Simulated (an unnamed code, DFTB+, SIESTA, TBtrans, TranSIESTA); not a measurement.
# Transport through Ag chain with one bond drawn out by 0.8 Å, part 3 of 5

Aim: how much does the transmission of Ag chain with one bond drawn out by 0.8 Å hang on the level of theory? The current runs along the third cell vector; the first and last atoms are layers of the leads.

SIESTA 5.4.2, TranSIESTA 5.4.2, TBtrans 5.4.2, the unnamed code and DFTB+ 25.1 with libNEGF; PBE, numerical atomic orbitals (DZP), PseudoDojo norm-conserving files converted to PSML; other levels are named step by step (the session's first sound run).

So far, transmission at the Fermi level: step 4 (transmission at zero bias, case PBE, DZP) 0.824; step 5 (unnamed code, PBE, case plane waves) 0.840. Also open channels of the lead: step 4 1.000.

### 6. Self-consistent junction under bias, bias 0.5 V

This step: PBE, numerical atomic orbitals (DZP), PseudoDojo norm-conserving files converted to PSML; open system by non-equilibrium Green functions (TranSIESTA 5.4.2).

The lower lead's level is set to +0.25 eV and the upper one's to -0.25 eV. The run starts from the density of the voltage before, since a large jump in bias often fails to converge.

File DEV.fdf:

```
SystemLabel DEV
NumberOfAtoms 10
NumberOfSpecies 1
%block ChemicalSpeciesLabel
  1 47 Ag
%endblock ChemicalSpeciesLabel
LatticeConstant 1.0 Ang
%block LatticeVectors
  9.000000 0.000000 0.000000
  0.000000 9.000000 0.000000
  0.000000 0.000000 27.400000
%endblock LatticeVectors
AtomicCoordinatesFormat Ang
%block AtomicCoordinatesAndAtomicSpecies
  4.500000 4.500000 1.330000 1
  4.500000 4.500000 3.990000 1
  4.500000 4.500000 6.650000 1
  4.500000 4.500000 9.310000 1
  4.500000 4.500000 11.970000 1
  4.500000 4.500000 15.430000 1
  4.500000 4.500000 18.090000 1
  4.500000 4.500000 20.750000 1
  4.500000 4.500000 23.410000 1
  4.500000 4.500000 26.070000 1
%endblock AtomicCoordinatesAndAtomicSpecies
XC.Functional GGA
XC.Authors PBE
PAO.BasisSize DZP
PAO.EnergyShift 0.01 Ry
PAO.SplitNorm 0.15
Mesh.Cutoff 300 Ry
ElectronicTemperature 300 K
Spin non-polarized
MaxSCFIterations 120
SCF.MustConverge true
SCF.DM.Tolerance 0.002
SCF.H.Tolerance 0.03 eV
TS.SCF.DM.Tolerance 0.0001
TS.SCF.H.Tolerance 3.675e-04 Ry
SCF.Mixer.Method Pulay
SCF.Mixer.Weight 0.1
SCF.Mixer.History 4
WriteMullikenPop 1
%block kgrid.MonkhorstPack
  1 0 0 0.0
  0 1 0 0.0
  0 0 6 0.0
%endblock kgrid.MonkhorstPack
%block TS.Elecs
  Left
  Right
%endblock TS.Elecs
%block TS.Elec.Left
  HS ELEC.TSHS
  DM-init bulk
  chemical-potential Left
  semi-inf-direction -A3
  electrode-position 1
  bulk true
  Eta 0.0001 eV
  Out-of-core true
  tbt.Out-of-core false
%endblock TS.Elec.Left
%block TS.Elec.Right
  HS ELEC.TSHS
  DM-init bulk
  chemical-potential Right
  semi-inf-direction +A3
  electrode-position end -1
  bulk true
  Eta 0.0001 eV
  Out-of-core true
  tbt.Out-of-core false
%endblock TS.Elec.Right
%block TS.ChemPots
  Left
  Right
%endblock TS.ChemPots
%block TS.ChemPot.Left
  mu V/2
  contour.eq
    begin
      C-Left
      T-Left
    end
%endblock TS.ChemPot.Left
%block TS.Contour.C-Left
  part circle
  from -110.0 eV + V/2 to -10 kT + V/2
  points 40
  method g-legendre
%endblock TS.Contour.C-Left
%block TS.Contour.T-Left
  part tail
  from prev to inf
  points 10
  method g-fermi
%endblock TS.Contour.T-Left
%block TS.ChemPot.Right
  mu -V/2
  contour.eq
    begin
      C-Right
      T-Right
    end
%endblock TS.ChemPot.Right
%block TS.Contour.C-Right
  part circle
  from -110.0 eV - V/2 to -10 kT - V/2
  points 40
  method g-legendre
%endblock TS.Contour.C-Right
%block TS.Contour.T-Right
  part tail
  from prev to inf
  points 10
  method g-fermi
%endblock TS.Contour.T-Right
TS.Elecs.Neglect.Principal true
TS.Contours.Eq.Pole 2.5 eV
%block TS.Contours.nEq
  neq
%endblock TS.Contours.nEq
%block TS.Contour.nEq.neq
  part line
  from -|V|/2 - 5 kT to |V|/2 + 5 kT
  delta 0.02 eV
  method mid-rule
%endblock TS.Contour.nEq.neq
Diag.ParallelOverK true
SaveElectrostaticPotential true
DM.UseSaveDM true
SolutionMethod transiesta
TS.Voltage 0.5 eV
TS.SCF.dQ.Converge false
TS.Contours.nEq.Eta 0.005 eV
```

Started as:

```console
$ OMP_NUM_THREADS=1 siesta DEV.fdf > dzp.scf0.5.out
```

The program printed:

```text
[set-up: chosen lines alone; mixer, timer, moment and ruler lines and repeats of a warning are left out throughout]
                           *  WELCOME TO SIESTA  *
reinit: Reading from file DEV.fdf
reinit: System Label: DEV
Semicore shell(s) with  8 electrons included in the valence for Ag
# WARNING: This information might be incomplete!
siesta: System type = chain
initatomlists: Number of atoms, orbitals, and projectors:     10   190   180
redata: Spin configuration                          = none
redata: Mesh Cutoff                                 =   300.0000 Ry
redata: Max. number of SCF Iter                     =      120
Total number of electrons:   190.000000
siesta: k-grid: Number of k-points = 4
ts: Voltage                                         =    0.5000 Volts
ts: Electronic temperature                          =  300.000000 K
ts: Solution method                                 =    BTD
ts:           >> Electrodes <<
ts: >> Left
ts:   Semi-infinite direction for electrode         = negative wrt. E3
ts:   Chemical shift                                =    0.250000 eV
ts:   Electronic temperature                        =  300.000000 K
ts:   Bulk H, S in electrode region                 =    T
ts: >> Right
ts:   Semi-infinite direction for electrode         = positive wrt. E3
ts:   Chemical shift                                =   -0.250000 eV
ts:   Electronic temperature                        =  300.000000 K
ts:   Bulk H, S in electrode region                 =    T
ts:            >> Residual contour <<
ts:    Number of poles                              =   16
ts:    Number of poles                              =   16
ts:          >> Equilibrium contour <<
ts:         >> non-Equilibrium contour <<
 Left principal cell is perfect!
 Right principal cell is perfect!
Attempting to read DM, EDM from TSDE file... Succeeded...
                     *  WELCOME TO TRANSIESTA  *
InitMesh: MESH = 96 x 96 x 288 = 2654208
InitMesh: Mesh cutoff (required, used) =   300.000   305.342 Ry
[...]
transiesta: Charge distribution, target =    190.00000
Total charge                  [Q]  :    189.97988
Device                        [D]  :     75.66638
Left                          [E1] :    56.64804
Left                 / device [C1] :     0.33273
Right                         [E2] :    56.64804
Right                / device [C2] :     0.33273
Other                         [O]  :      0.35196
Excess charge                [dQ]  : -2.01203E-02
ts-q:         D        E1        C1        E2        C2         dQ
ts-q:    75.632    56.648     0.342    56.648     0.315 -0.637E-01
[...]
iscf     Eharris(eV)        E_KS(eV)     FreeEng(eV)     dDmax    Ef(eV) dHmax(eV)
ts-scf:    1   -50540.872500   -50541.192671   -50541.192671  0.106785 -4.230627  0.491814
ts-q:    75.672    56.648     0.340    56.648     0.322 -0.174E-01
ts-scf:    2   -50541.728819   -50541.458815   -50541.458815  0.027176 -4.230627  0.137398
ts-q:    75.665    56.648     0.338    56.648     0.323 -0.249E-01
ts-scf:    3   -50541.379823   -50541.419701   -50541.419701  0.005295 -4.230627  0.080973
ts-q:    75.666    56.648     0.337    56.648     0.325 -0.242E-01
ts-scf:    4   -50541.429482   -50541.424422   -50541.424422  0.004940 -4.230627  0.042833
ts-q:    75.666    56.648     0.335    56.648     0.326 -0.244E-01
ts-scf:    5   -50541.423713   -50541.424090   -50541.424090  0.004702 -4.230627  0.013700
ts-q:    75.666    56.648     0.335    56.648     0.327 -0.244E-01
ts-scf:    6   -50541.425115   -50541.424601   -50541.424601  0.000410 -4.230627  0.010769
ts-q:    75.666    56.648     0.335    56.648     0.327 -0.242E-01
ts-scf:    7   -50541.428234   -50541.426402   -50541.426402  0.001203 -4.230627  0.002432
ts-q:    75.666    56.648     0.335    56.648     0.327 -0.243E-01
ts-scf:    8   -50541.424928   -50541.425671   -50541.425671  0.000294 -4.230627  0.001465
ts-q:    75.666    56.648     0.335    56.648     0.327 -0.243E-01
ts-scf:    9   -50541.424348   -50541.425013   -50541.425013  0.000321 -4.230627  0.000486
ts-q:    75.666    56.648     0.335    56.648     0.327 -0.243E-01
ts-scf:   10   -50541.424728   -50541.424871   -50541.424871  0.000035 -4.230627  0.000455
SCF Convergence by DM+H criterion
max |DM_out - DM_in|         :     0.0000345154
max |H_out - H_in|      (eV) :     0.0004550943
     Q(TS) - Q(dev)          :    -0.0242735454
SCF cycle converged after 10 iterations
[...]
siesta: E_KS(eV) =           -42147.1863
[...]
Max    0.425689    constrained
[...]
Max    0.425689    constrained
[...]
transiesta: Charge distribution, target =    190.00000
Total charge                  [Q]  :    189.97573
Device                        [D]  :     75.66599
Left                          [E1] :    56.64804
Left                 / device [C1] :     0.33455
Right                         [E2] :    56.64804
Right                / device [C2] :     0.32715
Other                         [O]  :      0.35196
Excess charge                [dQ]  : -2.42735E-02
[...]
siesta: Final energy (eV):
siesta:  Band Struct. =   -6051.129715
siesta:       Kinetic =   14539.524400
siesta:       Hartree =   31052.561643
siesta:         Edftu =       0.000000
siesta:       Eso     =       0.000000
siesta:    Ext. field =       0.000000
siesta:         Exch. =   -5971.518633
siesta:         Corr. =    -334.729604
siesta:     Bulk bias =       0.000000
siesta:   Exch.-corr. =   -6306.248237
siesta:  Ion-electron =  -77417.763896
siesta:       Ion-ion =   -4015.260257
siesta:       Ekinion =       0.000000
siesta: D3 dispersion =       0.000000
siesta:         Total =  -42147.186346
ts:         E-dN  =       0.383066
ts:     Band Stru =   -2417.701066
ts:       Kinetic =    5819.660217
ts:      Ion-elec =  -77092.138237
ts:         Total =  -50541.424871
siesta:         Fermi =      -4.230627
siesta: Atomic forces (eV/Ang):
siesta:      1    0.000000   -0.000000   -0.099940
siesta:      2    0.000000   -0.000000    0.125892
siesta:      3   -0.000000    0.000000    0.252387
siesta:      4    0.000000   -0.000000   -0.198350
siesta:      5    0.000000   -0.000000    0.081084
siesta:      6   -0.000000    0.000000   -0.091276
siesta:      7    0.000000    0.000000   -0.425689
siesta:      8    0.000000   -0.000000    0.249390
siesta:      9   -0.000000   -0.000000    0.110088
siesta:     10   -0.000000   -0.000000   -0.111630
siesta: ----------------------------------------
siesta:    Tot    0.000000   -0.000000   -0.108044
[...]
WARNING: BASIS_ENTHALPY and BASIS_HARRIS_ENTHALPY files are deprecated. They will be removed in future releases.
[...]
Mulliken Atomic Populations:
Atom #   charge [q] valence [e]  Species
     1     0.000000   19.000000  Ag
     2    -0.000559   19.000559  Ag
     3     0.009264   18.990736  Ag
     4    -0.032708   19.032708  Ag
     5     0.026006   18.973994  Ag
     6     0.058853   18.941147  Ag
     7    -0.048988   19.048988  Ag
     8     0.011902   18.988098  Ag
     9     0.000503   18.999497  Ag
    10    -0.000000   19.000000  Ag
--------------------
 Total     0.024274
[...]
dhscf: Vacuum level (max, mean) =    0.302835   -0.005884 eV
[...]
InitMesh               1       0.063       0.063     0.14
[...]
Job completed
Job completed
```

Hardware: 1 MPI rank of Intel Xeon at 2.70GHz, shared host.

Numbers from this step:

```yaml
excess_charge_of_the_open_region: -0.0243 e
```

Electrostatic, mean over the points within 1.5 Å of the atoms' projections. Table of potential energy less that at 0 V, bias 0.5 V by z:

z (Å), potential energy less that at 0 V, bias 0.5 V (eV) and a bar from the least value:
```
        0      0.250 ##############################
        1      0.236 #############################
        2      0.223 ############################
        3      0.209 ############################
        4      0.197 ###########################
        5      0.187 ##########################
        6      0.186 ##########################
        7      0.193 ###########################
        8      0.136 #######################
        9      0.042 #################
       10      0.023 ################
       11      0.052 ##################
       12      0.057 ##################
       13      0.023 ################
       14     -0.056 ############
       15     -0.109 ########
       16     -0.096 #########
       17     -0.054 ############
       18     -0.056 ############
       19     -0.125 #######
       20     -0.200 ###
       21     -0.208 ##
       22     -0.198 ###
       23     -0.201 ###
       24     -0.210 ##
       25     -0.221 ##
       26     -0.233 #
       27     -0.246
```

The open region is not held to a fixed charge; it ends 0.024 electron under neutrality, which is small. Over a third of the bias falls in the electrode layers or within 2 Å of them; a longer scattering region was not tried.

### 7. Transmission and current under bias, case PBE, DZP, bias 0.5 V

This step: PBE, numerical atomic orbitals (DZP), PseudoDojo norm-conserving files converted to PSML; open system by non-equilibrium Green functions (TBtrans 5.4.2).

The transmission is formed anew from the Hamiltonian under bias, and the current is its integral weighted by the difference of the leads' Fermi functions.

File TBT.fdf:

```
TS.Voltage 0.5 eV
%block TBT.k
  1 0 0 0.0
  0 1 0 0.0
  0 0 1 0.0
%endblock TBT.k
%block TBT.Contour.line
  from -2.0125 eV to 2.0125 eV
  delta 0.025 eV
  method mid-rule
%endblock TBT.Contour.line
TBT.T.Bulk true
TBT.DOS.Gf true
TBT.T.Eig 3
TBT.Elecs.Eta 0.0001 eV
TBT.DOS.A true
TBT.Current.Orb true
%include DEV.fdf
```

Started as:

```console
$ OMP_NUM_THREADS=1 tbtrans TBT.fdf > dzp.tbt0.5.out
```

The program printed:

```text
[set-up: chosen lines alone; mixer, timer, moment and ruler lines and repeats of a warning are left out throughout]
                           *  WELCOME TO TBtrans  *
reinit: Reading from file TBT.fdf
reinit: System Label: DEV
tbt: Number of transport k-points = 1
tbt: Electronic temperature (reference)             =  300.0000 K
tbt: Voltage                                        =    0.5000 Volts
tbt:           >> Electrodes <<
tbt: >> Left
tbt:   Chemical shift                               =    0.250000 eV
tbt:   Electronic temperature                       =  300.000000 K
tbt:   Electrode self-energy imaginary Eta          =  0.1000E-03 eV
tbt: >> Right
tbt:   Chemical shift                               =   -0.250000 eV
tbt:   Electronic temperature                       =  300.000000 K
tbt:   Electrode self-energy imaginary Eta          =  0.1000E-03 eV
ts:              >> TBtrans contour <<
 Left principal cell is perfect!
 Right principal cell is perfect!
Region (4): [A]-device
  [ 4 -- 7 ]
  [ 1 -- 3 ]
  [ 4 -- 5 ]
  [ 8 -- 10 ]
  [ 6 -- 7 ]
Region (3): [TRI] device region
tbt: Estimated file size of DEV.TBT.nc: 2.423 MB
[...]
Currents (ensure entire Fermi function window):
Left -> Right, V [V] / I [A]: 0.500000     V / 0.157059E-04 A
Left -> Right, V [V] / P [W]: 0.500000     V / -.385155E-05 W
```

This step gave:

* transmission at the Fermi level: 0.8151
* current: 3.14e-5 A, both spins

One spin; bias 0.5 V; set to 0 where a lead has no channel. The transmission by energy, zero at the mean Fermi level:

| energy (eV) | transmission |
| --- | --- |
| -2.000 | 0.448 |
| -1.900 | 0.519 |
| -1.800 | 0.232 |
| -1.725 | 0.371 |
| -1.700 | 0 |
| -1.600 | 0 |
| -1.500 | 0 |
| -1.400 | 0 |
| -1.300 | 0.00220 |
| -1.200 | 0 |
| -1.100 | 0 |
| -1.000 | 0 |
| -0.900 | 0 |
| -0.800 | 0.567 |
| -0.700 | 0.586 |
| -0.600 | 0.635 |
| -0.500 | 0.680 |
| -0.400 | 0.716 |
| -0.300 | 0.748 |
| -0.200 | 0.774 |
| -0.100 | 0.797 |
| 0.000 | 0.815 |
| 0.100 | 0.830 |
| 0.200 | 0.841 |
| 0.300 | 0.850 |
| 0.400 | 0.856 |
| 0.500 | 0.861 |
| 0.600 | 0.865 |
| 0.700 | 0.869 |
| 0.800 | 0.872 |
| 0.900 | 0.875 |
| 1.000 | 0.879 |
| 1.100 | 0.882 |
| 1.200 | 0.887 |
| 1.300 | 0.891 |
| 1.400 | 0.896 |
| 1.500 | 0.902 |
| 1.600 | 0.907 |
| 1.700 | 0.913 |
| 1.800 | 0.920 |
| 1.900 | 0.927 |
| 2.000 | 0.933 |

The current is 31.4 μA for both spins, so I/V is 0.811 G0. TBtrans prints one spin, half of that. By hand: Landauer's sum over the window from -0.25 to 0.25 eV: T at five even points is 0.761, 0.791, 0.815, 0.833, 0.846, Simpson's rule gives a mean of 0.811, and I ≈ 77.48 µS × 0.811 × 0.5 V = 31.4 μA, with sharp Fermi edges.

### 8. Self-consistent junction under bias, bias 1 V

This step: PBE, numerical atomic orbitals (DZP), PseudoDojo norm-conserving files converted to PSML; open system by non-equilibrium Green functions (TranSIESTA 5.4.2).

The bias moves on to 1 V from the last converged density.

Edit DEV.fdf of step 6 so:

```diff
@@ -133,3 +133,3 @@
 SolutionMethod transiesta
-TS.Voltage 0.5 eV
+TS.Voltage 1.0 eV
 TS.SCF.dQ.Converge false
```

Started as:

```console
$ OMP_NUM_THREADS=1 siesta DEV.fdf > dzp.scf1.out
```

The program printed:

```text
[...]
initatomlists: Number of atoms, orbitals, and projectors:     10   190   180
siesta: k-grid: Number of k-points = 4
ts: Voltage                                         =    1.0000 Volts
Attempting to read DM, EDM from TSDE file... Succeeded...
InitMesh: MESH = 96 x 96 x 288 = 2654208
[...]
iscf     Eharris(eV)        E_KS(eV)     FreeEng(eV)     dDmax    Ef(eV) dHmax(eV)
[...]
ts-scf:    8   -50541.252292   -50541.254459   -50541.254459  0.000427 -4.230627  0.003510
ts-q:    75.667    56.648     0.327    56.648     0.320 -0.383E-01
[...]
ts-q:    75.667    56.648     0.327    56.648     0.320 -0.383E-01
ts-scf:   11   -50541.252260   -50541.252074   -50541.252074  0.000025 -4.230627  0.000388
[...]
SCF Convergence by DM+H criterion
max |DM_out - DM_in|         :     0.0000250867
max |H_out - H_in|      (eV) :     0.0003882879
     Q(TS) - Q(dev)          :    -0.0382775200
SCF cycle converged after 11 iterations
Total charge                  [Q]  :    189.96172
Excess charge                [dQ]  : -3.82775E-02
siesta:         Total =  -42147.013550
siesta:         Fermi =      -4.230627
dhscf: Vacuum level (max, mean) =    0.552848   -0.028255 eV
Job completed
```

Numbers from this step:

```yaml
excess_charge_of_the_open_region: -0.0383 e
```

Electrostatic, mean over the points within 1.5 Å of the atoms' projections. Potential energy less that at 0 V, bias 1 V against z:

| z (Å) | potential energy less that at 0 V, bias 1 V (eV) |
| --- | --- |
| 0 | 0.500 |
| 1 | 0.472 |
| 2 | 0.442 |
| 3 | 0.412 |
| 4 | 0.383 |
| 5 | 0.357 |
| 6 | 0.343 |
| 7 | 0.348 |
| 8 | 0.246 |
| 9 | 0.0633 |
| 10 | 0.0453 |
| 11 | 0.118 |
| 12 | 0.113 |
| 13 | 0.0290 |
| 14 | -0.175 |
| 15 | -0.314 |
| 16 | -0.274 |
| 17 | -0.157 |
| 18 | -0.158 |
| 19 | -0.280 |
| 20 | -0.417 |
| 21 | -0.430 |
| 22 | -0.407 |
| 23 | -0.409 |
| 24 | -0.424 |
| 25 | -0.444 |
| 26 | -0.467 |
| 27 | -0.493 |

The open region is not held to a fixed charge; it ends 0.038 electron under neutrality, which can shift levels. Over a third of the bias falls in the electrode layers or within 2 Å of them; a longer scattering region was not tried.

### 9. Transmission and current under bias, case PBE, DZP, bias 1 V

This step: PBE, numerical atomic orbitals (DZP), PseudoDojo norm-conserving files converted to PSML; open system by non-equilibrium Green functions (TBtrans 5.4.2).

Edit TBT.fdf of step 7 so:

```diff
@@ -1,2 +1,2 @@
-TS.Voltage 0.5 eV
+TS.Voltage 1.0 eV
 %block TBT.k
```

Started as:

```console
$ OMP_NUM_THREADS=1 tbtrans TBT.fdf > dzp.tbt1.out
```

The program printed:

```text
[set-up: chosen lines alone; mixer, timer, moment and ruler lines and repeats of a warning are left out throughout]
                           *  WELCOME TO TBtrans  *
reinit: Reading from file TBT.fdf
reinit: System Label: DEV
tbt: Number of transport k-points = 1
tbt: Electronic temperature (reference)             =  300.0000 K
tbt: Voltage                                        =    1.0000 Volts
tbt:           >> Electrodes <<
tbt: >> Left
tbt:   Chemical shift                               =    0.500000 eV
tbt:   Electronic temperature                       =  300.000000 K
[...]
tbt:   Chemical shift                               =   -0.500000 eV
tbt:   Electronic temperature                       =  300.000000 K
tbt:   Electrode self-energy imaginary Eta          =  0.1000E-03 eV
ts:              >> TBtrans contour <<
 Left principal cell is perfect!
 Right principal cell is perfect!
Region (4): [A]-device
  [ 4 -- 7 ]
  [ 1 -- 3 ]
  [ 4 -- 5 ]
  [ 8 -- 10 ]
  [ 6 -- 7 ]
Region (3): [TRI] device region
tbt: Estimated file size of DEV.TBT.nc: 2.423 MB
[...]
Currents (ensure entire Fermi function window):
Left -> Right, V [V] / I [A]:  1.00000     V / 0.290455E-04 A
Left -> Right, V [V] / P [W]:  1.00000     V / -.132638E-04 W
```

Hardware: 1 MPI rank.

One spin; bias 1 V; set to 0 where a lead has no channel. The transmission by energy, zero at the mean Fermi level:

| energy (eV) | transmission |
| --- | --- |
| -2.000 | 0.215 |
| -1.800 | 0 |
| -1.600 | 0.00130 |
| -1.400 | 0.00624 |
| -1.200 | 0.00784 |
| -1.000 | 0.00859 |
| -0.800 | 0 |
| -0.600 | 0.157 |
| -0.400 | 0.579 |
| -0.200 | 0.686 |
| 0.000 | 0.779 |
| 0.200 | 0.843 |
| 0.400 | 0.875 |
| 0.600 | 0.887 |
| 0.800 | 0.890 |
| 1.000 | 0.891 |
| 1.200 | 0.894 |
| 1.400 | 0.900 |
| 1.600 | 0.909 |
| 1.800 | 0.919 |
| 2.000 | 0.932 |

The current is 58.1 μA for both spins, so I/V is 0.750 G0. TBtrans prints one spin, half of that. By hand: Landauer's sum over the window from -0.5 to 0.5 eV: T at five even points is 0.507, 0.660, 0.779, 0.854, 0.883, Simpson's rule gives a mean of 0.750, and I ≈ 77.48 µS × 0.750 × 1 V = 58.1 μA, with sharp Fermi edges.

### 10. Current against voltage, case PBE, DZP

This step: PBE, numerical atomic orbitals (DZP), PseudoDojo norm-conserving files converted to PSML; open system by non-equilibrium Green functions (SIESTA post-processed).

The currents of all voltages are gathered, beside the estimate that a fixed zero-bias T(E) would give.

Table of current through one cell, both spins by bias:

| bias (V) | self-consistent (μA) | from the zero-bias transmission (μA) |
| --- | --- | --- |
| 0.000 | 0 | 0 |
| 0.500 | 31.4 | 31.8 |
| 1.000 | 58.1 | 62.8 |

[end of part 3 of 5]

[Logs are printed without paths, hosts, clocks, repeated set-up lines and the standing remarks that a program may print on its own settings, such as how far it seeks lower states.]

[Hosts, paths, dates, database ids (printed as entryN), source tags and the programs' standing remarks are cut or masked in the printed files.]

[The hand estimate by Mott's formula is printed only where it lies within 25 % of the full integral.]
